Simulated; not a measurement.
# MoSeS (2H monolayer (Janus)): band gap by G0W0 on PBE, part 2 of 2

Wanted: the fundamental gap of MoSeS (2H monolayer (Janus)) with a many-body correction, and what it costs.

PBE, then G0W0 on it, plane waves, PAW. Known limits of the many-body steps: not at the basis limit; coarse mesh for a sheet; no spin-orbit coupling.

So far. Step 2 (Bands along the symmetry lines): The gap is indirect, with the least direct gap 0.014 eV higher. Step 3 (The quasiparticle correction): The gap on the mesh goes from 1.55 eV to 2.25 eV, a correction of +0.70 eV. Between the two edge states, bare exchange in place of the xc potential would open the gap by 4.77 eV, and correlation takes back 4.08 eV.

## (3) The quasiparticle correction (continued)

Level of this step: G0W0 on PBE, plane waves, PAW; PAW set soft_1.

How the two edges are built up, in eV (the quasiparticle level is the starting level plus Σx plus Σc less Vxc):

```csv
run,edge,start,Σx,Σc,Vxc,Z,QP
G0W0,valence top,-5.66,-19.10,0.36,-18.71,0.71,-5.69
G0W0,conduction bottom,-4.09,-16.00,-3.72,-20.38,0.70,-3.44
```

## (4) What spin-orbit coupling does to the gap

Spin-orbit coupling can split or shift the edges; a non-collinear run measures by how much.

This step: DFT, PBE with spin-orbit coupling, plane waves, PAW; PAW set soft_1.

Contents of input.yaml:

```yaml
crystal:
  lattice:
    - [3.2515925541, 0.0, 0.0]
    - [-1.625796277, 2.8159617546, 0.0]
    - [0.0, 0.0, 29.7]
  atoms:
    - { symbol: Mo, position: [0.3333333333, 0.6666666667, 0.5029576217] }
    - { symbol: S, position: [0.6666666667, 0.3333333333, 0.554386657] }
    - { symbol: Se, position: [0.6666666667, 0.3333333333, 0.445613343] }
  periodic: [true, true, false]
kpoints:
  mp_grid: { grid: [9, 9, 1] }
  band_path:
    path:
      - [0, 0, 0]
      - [0.5, 0, 0]
      - [0.3333333333333, 0.3333333333333, 0]
      - [0, 0, 0]
    npoints: 10
hamiltonian:
  xc: pbe
  pseudopotentials: { kind: paw_fr, paw: { folder: soft_1 } }
scf:
  occupations: { method: fixed }
  n_extra_bands: 10
magnetization:
  noncollinear: true
  spin_orbit: true
output:
  eigenvalues: true
```

The run is started by

```
dft run input.yaml --threads 4 --pin off --max-ram 17510MiB --backend cpu --events-out ev --progress --plain --runs-dir out
```

Numbers of over 12 decimals in the logs are rounded to 6 here.

The log of the run:

```text
[...]
non-collinear run that drives no moment, with spin-orbit: no starting moment large enough to seed its density (crystal.atoms[].spin), no starting occupations that ask for one, no magnetisation constraint and no magnetic field, so the semilocal B_xc is pinned to zero
Crystal: 3 atoms, lattice volume = 271.944 Å³
Basis set: ecut = 420 eV, 5427 PW (Γ)
Bands: 46, of which v1, the nominal top of the filled ones, is band 36 counted from 1 (35 counted from 0)
Symmetry: 6 space group operations + 6 with time reversal
[...]
k-points: 12 of 81 (time reversal used)
Projection manifold: j_resolved (fully-relativistic pseudo-atomic orbitals)
[...]
SCF iter   1: F=—  HF=-11332.163897 eV  |F-HF|=—  |Δ(HF+E_count)|=         —  Δρ=3.67e-2  dr2=5.84e0  dr2_m=0.00e0 (ungated)  ethr=3.10e-3  |M|=0.00e0 ∫|m|=0.00e0 μB  |m|>n=0.0e0 m-floor=0.0e0 τ_xc=0.0e0  β_m=0.30  ⟨swp⟩=7.8  Hψ=3115  notcnv=0  defer=63
[...]
spin=Noncollinear: Resta preconditioning applied to the charge; magnetization (m_x, m_y, m_z) channels mix plain (no charge-response kernel on spin).
SCF iter   2: F=—  HF=-11331.101823 eV  |F-HF|=—  |Δ(HF+E_count)|=    1.06e0  Δρ=1.33e-2  dr2=1.10e0  dr2_m=0.00e0 (ungated)  ethr=3.10e-3  |M|=0.00e0 ∫|m|=0.00e0 μB  |m|>n=0.0e0 m-floor=0.0e0 τ_xc=0.0e0  β_m=0.30  ⟨swp⟩=5.0  Hψ=1373  notcnv=0  defer=66
[...]
SCF iter  11: F=-11330.877354 eV  HF=-11330.877354 eV  |F-HF|=5.38e-8  |Δ(HF+E_count)|=   4.64e-8  Δρ=3.51e-6  dr2=6.28e-8  dr2_m=0.00e0 (ungated)  ethr=2.78e-10  |M|=0.00e0 ∫|m|=0.00e0 μB  |m|>n=0.0e0 m-floor=0.0e0 τ_xc=0.0e0  ⟨swp⟩=28.9  Hψ=4037  notcnv=0
SCF 1 converged in 11 iterations: F = -11330.877354 eV  dr2 = 6.28e-8
[...]
SCF converged after 11 iterations
Magnetization: |M| = 0.0000 μB,  M = (+0.0000, +0.0000, +0.0000) μB
Absolute magnetization: 0.0000 μB (∫|m|)
  site 0: m = (+0.0000, +0.0000, +0.0000) μB, |m| = 0.0000 μB  (R = 1.00 Å)
  site 1: m = (+0.0000, +0.0000, +0.0000) μB, |m| = 0.0000 μB  (R = 1.00 Å)
  site 2: m = (+0.0000, +0.0000, +0.0000) μB, |m| = 0.0000 μB  (R = 1.05 Å)
Free energy (F): -11330.877354 eV
[...]
Internal energy: -11330.877354 eV  (E = F + TS)
E sigma→0 (E₀):  -11330.877354 eV
Fermi energy:    -5.568772 eV
[...]
--- Band table (eV; the first three rows and the last of 12) ---
  k-point 0: bands = [... 32 lower, -6.7777, -6.7777, -5.6338, -5.6338, -2.9053, -2.9053, -2.8022, -2.8022, ... 6 higher]
  k-point 1: bands = [... 32 lower, -6.7635, -6.6541, -5.7268, -5.7037, -3.2031, -3.1866, -3.0341, -3.0103, ... 6 higher]
  k-point 2: bands = [... 32 lower, -6.9418, -6.8819, -6.1483, -6.1328, -3.7083, -3.6840, -3.2270, -3.2216, ... 6 higher]
  k-point 11: bands = [... 32 lower, -7.7436, -7.7211, -5.7384, -5.5688, -4.0989, -4.0856, -2.8073, -2.7944, ... 6 higher]
```

It took 30 s on 4 threads of Arm Neoverse V1, shared host; peak memory 1.3 GiB; 1.9 min of CPU time.

This step gave:

```
filled bands                    : 36
gap                             : 1.470 eV
valence top at                  : K
conduction bottom at            : K
least direct gap                : 1.470 eV
cell height                     : 29.70 Å
thickness between outer atoms   : 3.231 Å
ionisation potential (top face) : 5.950 eV
electron affinity (top face)    : 4.480 eV
```

The gap stands −0.08 eV against PBE, and the valence top moves to (0.333, 0.333, 0.000).

With spin-orbit coupling the PBE gap goes from 1.550 eV to 1.470 eV, a change of −0.080 eV, read at the same corners and edge points and on the mesh. Added to the G0W0 gap, 2.254 eV, it gives 2.174 eV.

## (5) What came out

```
PBE gap                    : 1.55 eV, indirect (only 14 meV under the direct gap)
G0W0 gap on the mesh       : 2.25 eV, from k = (0.333, 0.333, 0.000) to k = (0.333, 0.333, 0.000)
with the spin-orbit change : 2.17 eV
GW settings                : 6×6×1 mesh, 527 empty bands, screening to 90 eV, PAW set soft_1 files
known limits               : not at the basis limit; coarse mesh for a sheet
```

What this shows: G0W0 changes the gap by +0.70 eV, from 1.55 eV to 2.25 eV on the mesh. The two states that bound the G0W0 gap shift by −0.04 and +0.65 eV on the run's own scale; in a sheet such absolute shifts are far from their band limit. Z is 0.71 and 0.70 at the edges, as usual for well-defined quasiparticles. The GW step took 6 min, about 79 times the 4.6 s of the PBE step. The run is at finite bands, cutoff and mesh; with a second rung (263 bands and 54 eV gave 2.25 eV, 545 bands and 90 eV 2.25 eV), a line in one over the bands estimates the limit at 2.26 eV on this mesh. Against experiment, by G0W0@PBE with the spin-orbit change: the direct gap of 2.16 eV lies +0.41 eV from the measured 1.755 eV (exciton, 77 K, on SiO2/Si, 2021). An exciton line or allowed optical edge lies below the quasiparticle gap by the binding energy; a forbidden edge can push the onset above it. The computed sheet is free-standing; a substrate or cover screens it further and lowers both gap and binding, while the exciton line moves little. The step to the limit would move the fundamental gap by +0.004 eV. The calculation has static nuclei and no excitons; a measured gap holds zero-point and thermal motion, which mostly lowers it. The coupling also moves a band edge to another k point, so its change of the gap does not carry over to G0W0 exactly. The mesh in the plane is coarse for a sheet; gap and any exciton binding can still move on denser ones.

[Paths, hosts, dates, memory and timing lines, banners, echoed tables and standing remarks are left out of the program output.]

[Logs are printed without paths, hosts, clocks, repeated set-up lines and the standing remarks that a program may print on its own settings, such as how far it seeks lower states.]

[Runs of the session that timed out or met a known fault of the program may be left out.]

[Cells called generated may have been cut or substituted from an entry of the Crystallography Open Database or the Materials Project.]

[Hosts, paths, dates, database ids (printed as entryN), source tags and the programs' standing remarks are cut or masked in the printed files.]
